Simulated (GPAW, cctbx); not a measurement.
## Bonding in ScAl as X-rays see it

Question: by how much does bonding change the X-ray structure factors of ScAl, how firmly does DFT give the change, and what does a routine refinement make of it?

The structure was built from the caesium chloride structure type, with a starting volume within about 10 % of a database entry's, and then relaxed; it need not be the stable form. All numbers below are calculated.

### 1. Relax the structure

The density hangs on the geometry, so cell and atoms are relaxed first, with the symmetry held. The cutoff is set higher than for the density because stress converges slowly with plane waves.

Settings: GPAW 26.7.0, PBE, 570 eV, 6×6×6 k-points, Fermi–Dirac width 0.1 eV, BFGS to 0.03 eV/Å.

```text
cell
1.0
     3.435730444    0.000000000    0.000000000
     0.000000000    3.435730444    0.000000000
     0.000000000    0.000000000    3.435730444
Sc Al
1 1
Direct
0.000000000 0.000000000 0.000000000
0.500000000 0.500000000 0.500000000
```

```console
$ OMP_NUM_THREADS=1 mpirun -n 4 gpaw python run.py > gpaw.log
```

```text
BFGS:    0       -9.299680        0.445415
BFGS:    1       -9.307349        0.364039
BFGS:    2       -9.322061        0.020427
cell  3.3764 3.3764 3.3764  90.00 90.00 90.00
volume 38.492 A^3, largest force 0.000 eV/A, largest stress 0.17 GPa
```

After 2 steps the volume has changed by -5.1 % and the energy by -0.022 eV; the largest stress left is 0.17 GPa. It took 9.2 s on 4 cores of Arm Neoverse V1 (shared host), peak memory 0.77 GiB.

Relaxed structure: Pm-3m (no. 221), a = 3.3764 Å, b = 3.3764 Å, c = 3.3764 Å, α = 90.00°, β = 90.00°, γ = 90.00°.

| atom | mult. | x | y | z |
| --- | --- | --- | --- | --- |
| Sc1 | 1 | 0 | 0 | 0 |
| Al1 | 1 | 1/2 | 1/2 | 1/2 |

### 2. Density and charge transfer

X-rays see the whole electron density, so the PAW density is rebuilt with its core regions. Subtracting spherical free atoms from the same code cancels the cores and leaves the deformation density Δρ, the part due to bonding.

Settings: PBE, 450 eV, 7×7×7 k-points, Fermi–Dirac width 0.1 eV; primitive cell of 2 atoms.

```console
$ OMP_NUM_THREADS=1 mpirun -n 4 gpaw python run.py > gpaw.log
```

```text
|iter:   1|       0s |   -9.378639 | +0.42 |       |
|iter:   2|       0s |   -9.365209 | -0.81 | -1.26 |
|iter:   3|       0s |   -9.296778 | -1.28 | -1.30 |
...
|iter:   8|       1s |   -9.298921c| -6.40 | -4.34c|
|iter:   9|       1s |   -9.298921c| -7.05 | -5.29c|
|iter:  10|       1s |   -9.298921c| -8.24c| -5.96c|
```

```text
grid (36, 36, 36)  electrons 34.000  moved by bonding 0.289 e
deformation density beyond 0.5 A of the nuclei: max 0.059, min -0.050 e/A^3
atom        x       y       z   Voronoi charge  moment
Sc1    0.0000  0.0000  0.0000      0.067       0.00
Al2    0.5000  0.5000  0.5000     -0.067       0.00
mean inner potential of superposed free atoms 18.259 V
total magnetic moment 0.000 muB
```

Deformation density in a plane through the shortest contact of the Sc atom at the origin, in 0.01 e/Å³ (clipped at ±99); x from -1.6 to 4.5 Å, y from 2.4 down to -2.4 Å:

```text
  4  -1  -1   0  -1  -5   .  -3  -4   0   0  -2   0   .   .   1
  0  -1   0   1   0  -2  -4  -3   0   2   2   0  -3  -2   0  -1
 -1   0   0   1   1   0   0   1   3   4   3   1  -1  -1  -1  -1
  1   0   0  -1  -1  -1   0   2   3   3   2   0   0   0   1   0
  1   0  -1  -1  -2  -3  -1   1   2   1  -2  -4  -3   0   1   1
  1  -1  -2   5   .   0  -3   0   1  -2  -4   .  -5  -3   0   0
  0  -1  -2   .   .   .  -3  -1   0  -3   .   .   .  -4   0  -1
  1  -1  -2  -1   .   5  -2   0   0  -2  -5   .  -4  -3   0   0
  2   1  -2  -3  -1  -1  -1   0   1   0  -3  -4  -2   1   2   1
  3   2   0  -1  -1  -1   0   0   1   0   0   0   2   3   4   2
  3   1   0   0   1   1   0  -1  -1  -1  -1   1   2   4   3   1
 -1  -3  -4  -2   1   1   0  -1   0  -2  -3  -1   1   2   0  -3
 -4   .   .  -5  -1   0  -1   0   4   .   1  -2   0   0  -3  -4
```

Atoms in or within 0.15 Å of the plane: Sc (0.0, 0.0), Al (2.9, 0.0) Å. Dots mark points within about 0.45 Å of a nucleus; large values next to them are atomic features.

Al gains most (-0.07 e) and Sc loses most (+0.07 e), as electronegativity suggests. Along the shortest contact from the Sc atom at the map's origin, Sc–Al at 2.92 Å, Δρ is 0.00 e/Å³ at the midpoint: little piles up between the atoms, as is usual in a metallic crystal, which this run finds. At the midpoints of other shortest contacts it is 0.00 (Sc–Sc, 3.38 Å) and +0.04 (Al–Al, 3.38 Å) e/Å³. Point values carry grid noise of about 0.01 e/Å³. The run needed 10 iterations, 5 s.

### 3. Structure factors

The Fourier components of Δρ, added to those of the free atoms, give the static X-ray structure factors; the Mott–Bethe relation turns them into the Fourier components V of the potential that fast electrons feel.

```text
static structure factors of the conventional cell: F in electrons, V (Mott-Bethe) in volts
   h  k  l      d  |F| table  |F| free   |F| DFT   change   |V| free  |V| DFT  change %
   0  1  0  3.3764     6.608     6.574     6.564   -0.010     1.936    1.950      0.7
   0  1  1  2.3875    23.879    23.852    23.698   -0.153     6.888    6.992      1.5
   1  1  1  1.9494     5.172     5.166     5.263    0.098     1.283    1.238     -3.5
   0  2  0  1.6882    20.436    20.416    20.460    0.044     4.610    4.595     -0.3
   0  2  1  1.5100     4.150     4.179     4.177   -0.002     1.037    1.038      0.0
   1  2  1  1.3784    18.146    18.137    18.157    0.019     3.589    3.585     -0.1
   0  2  2  1.1937    16.445    16.445    16.452    0.007     2.979    2.978     -0.0
   1  2  2  1.1255     3.178     3.223     3.181   -0.042     0.721    0.727      0.9
   0  3  0  1.1255     3.178     3.223     3.201   -0.022     0.721    0.724      0.5
   0  3  1  1.0677    15.130    15.133    15.147    0.013     2.561    2.559     -0.1
   1  3  1  1.0180     3.010     3.049     3.017   -0.032     0.611    0.615      0.6
   2  2  2  0.9747    14.086    14.087    14.071   -0.016     2.253    2.254      0.1
   0  3  2  0.9364     2.950     2.979     2.947   -0.032     0.524    0.528      0.6
   1  3  2  0.9024    13.238    13.233    13.222   -0.011     2.014    2.015      0.1
```

The largest X-ray change is -0.15 e on 011, 0.6 % of |F|. For electrons V goes as (Z − F)/g², so a change of F counts against Z − F, which is small at low angle and wherever the atoms' terms cancel: |V| of 111 moves by -3.5 % (1.28 to 1.24 V) against +1.9 % in |F|. The last three rows change by 0.03 e or less, against 0.15 e at the top: the effect is concentrated at low angle. The tabulated Hartree–Fock atoms differ from the free DFT atoms by up to 0.04 e, so the choice of reference atom matters too.

### 4. Which functional?

The same geometry is run with other functionals, to see whether the bonding signal is larger than the spread between approximations. Free atoms are LDA for LDA and PBE otherwise; meta-GGAs and hybrids keep PBE cores. Any other changed setting is in the row's label.

| run | ΔF 011 (e) | ΔF 111 (e) | ΔF 020 (e) | q(Al) (e) | moved (e) | time |
| --- | --- | --- | --- | --- | --- | --- |
| PBE | -0.153 | +0.098 | +0.044 | -0.067 | 0.289 | 5 s |
| LDA | -0.142 | +0.095 | +0.038 | -0.062 | 0.271 | 4.8 s |
| RPBE | -0.160 | +0.105 | +0.051 | -0.071 | 0.315 | 5.1 s |
| r2SCAN | -0.186 | +0.107 | +0.046 | -0.088 | 0.337 | 9.3 s |
| PBE 300 eV | -0.155 | +0.096 | +0.043 | -0.068 | 0.284 | 4 s |
| PBE 650 eV | -0.154 | +0.098 | +0.044 | -0.067 | 0.289 | 5.1 s |
| PBE 3×3×3 | -0.155 | +0.090 | +0.063 | -0.062 | 0.301 | 4.1 s |
| PBE 1×1×1 (unsound) | -0.241 | -0.069 | +0.604 | +0.555 | 1.122 | 4.1 s |

At the base's settings ΔF(011) spans -0.186 to -0.142 e, a spread of 29 % of the PBE value; over the three listed reflections the spread is at most 30 %, so the sign holds and the size hangs on the functional. The run marked unsound (k-mesh far too coarse) misses ΔF(011) by 0.088 e. Times are from shared hosts.

### 5. Refining ordinary atoms against data with bonding

Routine crystallography fits spherical atoms. To see the bias, intensities are simulated from tabulated atoms plus the DFT change ΔF, so that bonding alone can misfit (2516 reflections of the full sphere, merged to the counts below, to 0.4 Å, 1.5 % proportional noise plus counting noise, assumed isotropic U as listed, Δρ smeared by the mean U) and refined with cctbx over different ranges.

| range | data | R1 | GooF | U Sc1 (true 0.0094) | U Al1 (true 0.0108) | largest shift (Å) | Δρ max, min (e/Å³) |
| --- | --- | --- | --- | --- | --- | --- | --- |
| all data | 91 | 0.0035 | 1.32 | 0.0094 | 0.0107 | 0.0000 | 0.08, -0.11 |
| low resolution, d > 0.84 | 15 | 0.0026 | 1.58 | 0.0095 | 0.0106 | 0.0000 | 0.02, -0.04 |
| high order, d < 0.75 | 70 | 0.0039 | 1.05 | 0.0094 | 0.0107 | 0.0000 | 0.07, -0.06 |
| occupancies free, d > 0.7 | 23 | 0.0026 | 1.53 | 0.0094 | 0.0105 | 0.0000 | 0.03, -0.03 |

With all data GooF is 1.32, so the misfit of spherical atoms stands above the noise; the top residual peak lies 1.75 Å from Al and 1.75 Å from Al. No U is off by more than 3 s.u. at low resolution. Symmetry fixes every coordinate, so the shifts are zero by construction. With Sc1 held at 1 and the scale free, the other occupancies refine to Al1 0.998(0.002), within three s.u. of full.

### 6. Answer

Bonding moves 0.29 e in the primitive cell of ScAl and changes the structure factors of the conventional cell in the table above by at most 0.15 e (011, 0.6 %), and among reflections above 2 % of the strongest by up to 1.9 % (111). The shortest bond, Sc–Al, has Δρ = 0.00 e/Å³ at its midpoint, with no localised bond charge. At the base's settings ΔF(011) spans -0.186 to -0.142 e, a spread of 29 % of the PBE value; over the three listed reflections the spread is at most 30 %, so the sign holds and the size hangs on the functional. With all data GooF is 1.32, so the misfit of spherical atoms stands above the noise. Limits: static density, frozen cores, no spin–orbit coupling.

[Outputs are excerpts: Python notices, other lines and further rows are left out; steps that failed or that the build refused (PBEsol, TPSS) are not shown.]

[Logs are printed without paths, hosts, clocks, repeated set-up lines and the standing remarks that a program may print on its own settings, such as how far it seeks lower states.]
